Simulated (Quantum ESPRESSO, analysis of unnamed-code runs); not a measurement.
## In_Li in Li2O (Fm-3m): configuration coordinates (+1/0) (Quantum ESPRESSO)

How strongly does a change of charge (+1/0) at In_Li couple to the lattice of Li2O (Fm-3m)? Model: a cell of 96 host atoms with 1 Li taken out and 1 In put in.

Main program and level: Quantum ESPRESSO 7.5; Quantum ESPRESSO plane-wave DFT, LDA, GBRV 1.5 LDA potentials; two charge states of a defect supercell and the line between their minima.

Report form: the programs' logs are mostly left out.

### 1. Starting point

The cell holds 96 atoms: 63 Li, 1 In and 32 O. Its edges and angles: a = 8.995 Å, b = 8.995 Å, c = 8.995 Å, α = 90.0°, β = 90.0°, γ = 90.0°. It derives from Li2O. Nearest the centre at fractional (0.375, 0.375, 0.375): In4 at 0.03 Å, O93 at 1.93 Å, O58 at 1.94 Å, O24 at 1.97 Å, O35 at 1.98 Å, Li8 at 2.24 Å, Li20 at 2.24 Å, Li6 at 2.24 Å. The cell carries charge +1.

The host's cell was relaxed beforehand at this level; the supercell's shortest repeat is 9.0 Å, and it is sampled at the zone centre.

### 2. Relaxation at charge +1

Each charge is relaxed from slightly displaced atoms, without symmetry and at a held total moment; a net charge is offset by a uniform background.

The input, pw.in:

```
&CONTROL
  calculation = 'relax'
  prefix = 'pwscf'
  outdir = './tmp'
  pseudo_dir = './pseudo'
  tprnfor = .true.
  disk_io = 'low'
  nstep = 90
  forc_conv_thr = 0.00047
  etot_conv_thr = 0.0001
/
&SYSTEM
  ibrav = 0
  nat = 96
  ntyp = 3
  ecutwfc = 45
  ecutrho = 360
  nbnd = 205
  occupations = 'smearing'
  smearing = 'fd'
  degauss = 0.00073499
  nspin = 2
  starting_magnetization(1) = 0.1667
  starting_magnetization(2) = 0.0385
  starting_magnetization(3) = 0.0833
  tot_magnetization = 1
  tot_charge = 1
  nosym = .true.
/
&ELECTRONS
  conv_thr = 1d-07
  electron_maxstep = 100
  mixing_beta = 0.3
/
&IONS
  ion_dynamics = 'bfgs'
/
ATOMIC_SPECIES
Li     6.9400 li_lda_v1.4.uspp.F.UPF
In   114.8180 in_lda_v1.4.uspp.F.UPF
O     15.9990 o_lda_v1.2.uspp.F.UPF
CELL_PARAMETERS angstrom
   8.9952504604    0.0000000000    0.0000000000
   0.0000000000    8.9952504604    0.0000000000
   0.0000000000    0.0000000000    8.9952504604
ATOMIC_POSITIONS angstrom
Li     1.1369940849    1.1232404135    3.3742686035
Li     1.0982387480    3.3943672349    1.1212529695
Li     3.3923806821    1.1248232288    1.0961761928
In     3.3754940589    3.3444206626    3.3613159887
[... 1 atom line left out ...]
Li     1.1329520238    3.3495631270    3.3733865683
Li     3.3801833258    1.1093740337    3.3732479800
Li     3.3708754368    3.3540674163    1.1343724087
[... 1 atom line left out ...]
O      0.0270648639    2.2536444985    2.2583125596
O      2.2398200914    0.0111265236    2.2511423942
O      2.2713173719    2.2323260658    0.0030588562
[... 1 atom line left out ...]
Li     1.1268879624    3.3378170607    5.6249738713
Li     3.3717316443    1.1224399458    5.6449900108
[... 4 atom lines left out ...]
Li     3.3616629213    3.3728464571    5.6123694478
[... 3 atom lines left out ...]
O      2.2315434711    2.2514716590    4.5144146603
Li     1.1211712706    5.6204778944    3.3972214776
[... 1 atom line left out ...]
Li     3.3650770381    5.6231973728    1.1177288985
[... 3 atom lines left out ...]
Li     3.3879270807    5.6220318824    3.3781161813
[... 3 atom lines left out ...]
O      2.2343488739    4.5191335226    2.2348798204
[... 3 atom lines left out ...]
Li     3.3601211695    5.6387664112    5.6120268393
[... 5 atom lines left out ...]
O     -0.0102707312    4.5003584444    4.4808750226
[... 1 atom line left out ...]
O      2.2520526372    4.5161716145    6.7493724543
O      2.2438814315    6.7106949172    4.4911813719
Li     5.6034849465    1.1221697143    3.3526183490
Li     5.6433239422    3.3813561311    1.1288846913
[... 3 atom lines left out ...]
Li     5.6444270751    3.3745145892    3.3595451019
[... 3 atom lines left out ...]
O      4.4938794956    2.2623720616    2.2506249751
[... 3 atom lines left out ...]
Li     5.6055378734    3.3639709356    5.6059515836
[... 6 atom lines left out ...]
O      4.4683496419   -0.0068731634    4.4968338638
O      4.4832634225    2.2530320431    6.7328639597
[... 1 atom line left out ...]
O      6.7428700670    2.2639687656    4.4979348096
Li     5.6141643898    5.5913743168    3.3711459985
[... 7 atom lines left out ...]
O      4.4831439022    4.4429918861   -0.0356448534
O      4.4920003645    6.7467401937    2.2607000130
O      6.7313216575    4.4977559662    2.2632541482
[... 9 atom lines left out ...]
O      4.4993069660    4.4864921104    4.4826693835
[... 2 atom lines left out ...]
O      6.7076744489    6.7596007573    4.4906385830
K_POINTS gamma
```

On the command line:

```
$ OMP_NUM_THREADS=1 mpirun -n 4 pw.x -in pw.in > pw.out
```

Run time: 15 min. Hardware: 4 MPI ranks of Intel Xeon Platinum 8488C (Sapphire Rapids), shared host; peak memory 1.9 GiB.

The steps of the relaxation:

| step | energy less that of the first step (eV) |
| --- | --- |
| 0 | 0.0000 |
| 1 | -1.2003 |
| 2 | -2.1356 |
| 3 | -2.2742 |
| 4 | -2.3536 |
| 5 | -2.3980 |
| 6 | -2.4134 |
| 7 | -2.4189 |
| 8 | -2.4226 |
| 9 | -2.4251 |
| 10 | -2.4265 |
| 11 | -2.4276 |
| 12 | -2.4284 |
| 13 | -2.4289 |
| 14 | -2.4293 |
| 15 | -2.4295 |
| 16 | -2.4297 |

The atoms that moved most (Å):

| atom | dx | dy | dz | length |
| --- | --- | --- | --- | --- |
| Li8 | 0.004 | 0.017 | -0.203 | 0.204 |
| Li6 | -0.198 | 0.028 | -0.001 | 0.200 |
| Li20 | 0.006 | -0.004 | 0.197 | 0.197 |
| O58 | 0.108 | -0.116 | -0.105 | 0.190 |
| Li31 | -0.014 | 0.187 | -0.005 | 0.188 |
| O93 | 0.094 | 0.111 | 0.111 | 0.183 |
| Li7 | -0.005 | -0.178 | 0.000 | 0.178 |
| Li54 | 0.168 | -0.004 | 0.008 | 0.168 |

Levels next to the filling edge at the end (bands from 1, the run's own zero):

| spin | band | energy (eV) | filled by count |
| --- | --- | --- | --- |
| up | 193 | 2.934 | yes |
| up | 194 | 3.355 | yes |
| up | 195 | 3.356 | yes |
| up | 196 | 3.356 | yes |
| up | 197 | 6.339 | yes |
| up | 198 | 8.008 | no |
| up | 199 | 8.013 | no |
| up | 200 | 8.020 | no |
| up | 201 | 9.452 | no |
| up | 202 | 9.455 | no |
| down | 192 | 2.936 | yes |
| down | 193 | 2.936 | yes |
| down | 194 | 3.366 | yes |
| down | 195 | 3.366 | yes |
| down | 196 | 3.366 | yes |
| down | 197 | 6.656 | no |
| down | 198 | 8.089 | no |
| down | 199 | 8.093 | no |
| down | 200 | 8.098 | no |
| down | 201 | 9.524 | no |

First to last step the energy falls by 2.430 eV; the largest move, 0.20 Å, is that of Li8 and 1 other atom alike.

### 3. Relaxation at charge 0

The state with one electron more starts from the ideal cell with other random displacements.

The input, pw.in:

```
&CONTROL
  calculation = 'relax'
  prefix = 'pwscf'
  outdir = './tmp'
  pseudo_dir = './pseudo'
  tprnfor = .true.
  disk_io = 'low'
  nstep = 90
  forc_conv_thr = 0.00047
  etot_conv_thr = 0.0001
/
&SYSTEM
  ibrav = 0
  nat = 96
  ntyp = 3
  ecutwfc = 45
  ecutrho = 360
  nbnd = 205
  occupations = 'smearing'
  smearing = 'fd'
  degauss = 0.00073499
  nosym = .true.
/
&ELECTRONS
  conv_thr = 1d-07
  electron_maxstep = 100
  mixing_beta = 0.5
/
&IONS
  ion_dynamics = 'bfgs'
/
ATOMIC_SPECIES
Li     6.9400 li_lda_v1.4.uspp.F.UPF
In   114.8180 in_lda_v1.4.uspp.F.UPF
O     15.9990 o_lda_v1.2.uspp.F.UPF
CELL_PARAMETERS angstrom
   8.9952504604    0.0000000000    0.0000000000
   0.0000000000    8.9952504604    0.0000000000
   0.0000000000    0.0000000000    8.9952504604
ATOMIC_POSITIONS angstrom
Li     1.1353291303    1.1309481112    3.3767016649
Li     1.1118279358    3.3887599914    1.1066400910
[... 1 atom line left out ...]
In     3.3592210357    3.3877316838    3.3850391140
[... 15 atom lines left out ...]
Li     3.3823185428    3.3708546325    5.6152368536
[... 3 atom lines left out ...]
O      2.2330588577    2.2328189148    4.4988316319
[... 10 atom lines left out ...]
O      2.2550232700    4.4854470605    2.2559895226
[... 22 atom lines left out ...]
O      4.4984624952    2.2463778561    2.2539878917
[... 34 atom lines left out ...]
O      4.5250924835    4.5058309911    4.5426169778
[... 2 atom lines left out ...]
O      6.7414711524    6.7671667373    4.4871079985
K_POINTS gamma
```

Wall time 8.4 min (4 MPI ranks); peak memory 1.7 GiB; 33 min of CPU time.

The steps of the relaxation:

| step | energy less that of the first step (eV) |
| --- | --- |
| 0 | 0.0000 |
| 1 | -1.6822 |
| 2 | -2.8014 |
| 3 | -3.0352 |
| 4 | -3.1565 |
| 5 | -3.2339 |
| 6 | -3.2628 |
| 7 | -3.2794 |
| 8 | -3.2889 |
| 9 | -3.2969 |
| 10 | -3.3018 |
| 11 | -3.3051 |
| 12 | -3.3078 |
| 13 | -3.3097 |
| 14 | -3.3107 |
| 15 | -3.3112 |
| 16 | -3.3114 |

The atoms that moved most (Å):

| atom | dx | dy | dz | length |
| --- | --- | --- | --- | --- |
| O35 | -0.181 | 0.171 | -0.183 | 0.309 |
| O58 | 0.160 | -0.169 | -0.175 | 0.292 |
| O24 | -0.154 | -0.168 | 0.163 | 0.280 |
| O93 | 0.154 | 0.166 | 0.135 | 0.264 |
| Li20 | 0.002 | 0.005 | 0.174 | 0.174 |
| Li89 | 0.109 | 0.085 | 0.089 | 0.165 |
| Li54 | 0.163 | 0.009 | 0.010 | 0.163 |
| Li17 | -0.089 | -0.092 | 0.096 | 0.160 |

Levels next to the filling edge at the end (bands from 1, the run's own zero):

| spin | band | energy (eV) | filled by count |
| --- | --- | --- | --- |
| both | 193 | 2.889 | yes |
| both | 194 | 3.343 | yes |
| both | 195 | 3.344 | yes |
| both | 196 | 3.347 | yes |
| both | 197 | 6.341 | yes |
| both | 198 | 7.989 | no |
| both | 199 | 7.997 | no |
| both | 200 | 8.011 | no |
| both | 201 | 9.378 | no |
| both | 202 | 9.383 | no |

First to last step the energy falls by 3.311 eV; the largest move, 0.31 Å, is that of O35.

### 4. Single points along the line

The straight line between the two minima reduces the change of structure to one coordinate; points past both ends test how harmonic the wells are.

R(λ) = R₀ + λ (R₁ − R₀), centre of mass held: λ = 0 is the minimum of charge 0, λ = 1 that of charge +1. One of the runs, charge +1 at λ = 0:

The input, pw.in:

```
&CONTROL
  calculation = 'scf'
  prefix = 'pwscf'
  outdir = './tmp'
  pseudo_dir = './pseudo'
  tprnfor = .true.
  disk_io = 'low'
/
&SYSTEM
  ibrav = 0
  nat = 96
  ntyp = 3
  ecutwfc = 45
  ecutrho = 360
  nbnd = 205
  occupations = 'smearing'
  smearing = 'fd'
  degauss = 0.00073499
  nspin = 2
  starting_magnetization(1) = 0.1667
  starting_magnetization(2) = 0.0385
  starting_magnetization(3) = 0.0833
  tot_magnetization = 1
  tot_charge = 1
  nosym = .true.
/
&ELECTRONS
  conv_thr = 1d-07
  electron_maxstep = 100
  mixing_beta = 0.3
  startingpot = 'file'
  startingwfc = 'file'
/
ATOMIC_SPECIES
Li     6.9400 li_lda_v1.4.uspp.F.UPF
In   114.8180 in_lda_v1.4.uspp.F.UPF
O     15.9990 o_lda_v1.2.uspp.F.UPF
CELL_PARAMETERS angstrom
   8.9952504604    0.0000000000    0.0000000000
   0.0000000000    8.9952504604    0.0000000000
   0.0000000000    0.0000000000    8.9952504604
ATOMIC_POSITIONS angstrom
Li     1.0835260651    1.0848862701    3.4147919425
Li     1.0881956703    3.4099858383    1.0836471936
[... 1 atom line left out ...]
In     3.3737844451    3.3755304175    3.3806427755
[... 3 atom lines left out ...]
Li     3.3747811390    3.3648151401    0.9667179690
[... 15 atom lines left out ...]
O      2.0787770445    2.0646694664    4.6613533575
[... 10 atom lines left out ...]
O      2.0741301675    4.6562970715    2.0733822553
[... 22 atom lines left out ...]
O      4.6588937342    2.0773004131    2.0788468725
[... 34 atom lines left out ...]
O      4.6795772672    4.6720868315    4.6775521539
[... 2 atom lines left out ...]
O      6.7785289047    6.7750235570    4.5091295649
K_POINTS gamma
```

Wall time 75 s (4 MPI ranks); peak memory 1.6 GiB; 4.9 min of CPU time.

Energies over each state's relaxed minimum (eV):

| λ | Q (amu½ Å) | charge +1 | charge 0 |
| --- | --- | --- | --- |
| -0.5 | -0.611 | 1.2784 | 0.1363 |
| 0 | 0.000 | 0.5830 | 0.0000 |
| 0.33 | 0.403 | 0.2658 | 0.0608 |
| 0.67 | 0.819 | 0.0653 | 0.2470 |
| 1 | 1.222 | 0.0000 | 0.5449 |
| 1.5 | 1.833 | 0.1610 | 1.2127 |

The 10 points took 11 min together.

### 5. Configuration-coordinate diagram

Each curve is fitted by a parabola E = ½ Ω² Q² through its minimum; S = relaxation energy / ħΩ.

ΔQ = 1.222 amu½ Å, ΔR = 0.343 Å, modal mass 12.7 amu.

| state | ħΩ (meV) | relaxation energy (eV) | S | largest miss (meV) |
| --- | --- | --- | --- | --- |
| charge +1 | 56.6 | 0.583 | 10.30 | 18.0 |
| charge 0 | 55.0 | 0.545 | 9.91 | 4.6 |

### 6. What came out

- ΔQ: 1.22 amu½ Å
- relaxation energy of charge plus 1: 0.58 eV
- relaxation energy of charge 0: 0.54 eV
- Huang–Rhys factor of charge 0: 9.9

**Reading.** The change of charge moves the atoms by ΔQ = 1.22 amu½ Å, and the cell's lattice takes up 0.58 eV (charge +1) and 0.54 eV (charge 0). From the minimum of charge 0 to that of charge +1 the largest moves are 0.11 to 0.14 Å, by 4 O atoms, 2.2 to 2.3 Å from the defect's centre. These are differences at fixed charge from uncorrected cell energies; ions beyond the cell can't answer, so in an ionic host they are too small. No level is placed here, since that needs the host's edges and a correction. The runs told in this session's steps took 34 min of wall time together, on 4 MPI ranks. Limits: one start from small random displacements, which can miss a deeper distorted minimum; one cell of 96 atoms at the zone centre, images 9.0 Å apart; that one point can miss the host's band edges, so a level near an edge may be bound by the sampling alone; LDA makes the gap too small and tends to spread out bound carriers.

[Logs are printed without paths, hosts, clocks, repeated set-up lines and the standing remarks that a program may print on its own settings, such as how far it seeks lower states.]

[Hosts, paths, dates, database ids (printed as entryN), source tags and the programs' standing remarks are cut or masked in the printed files.]
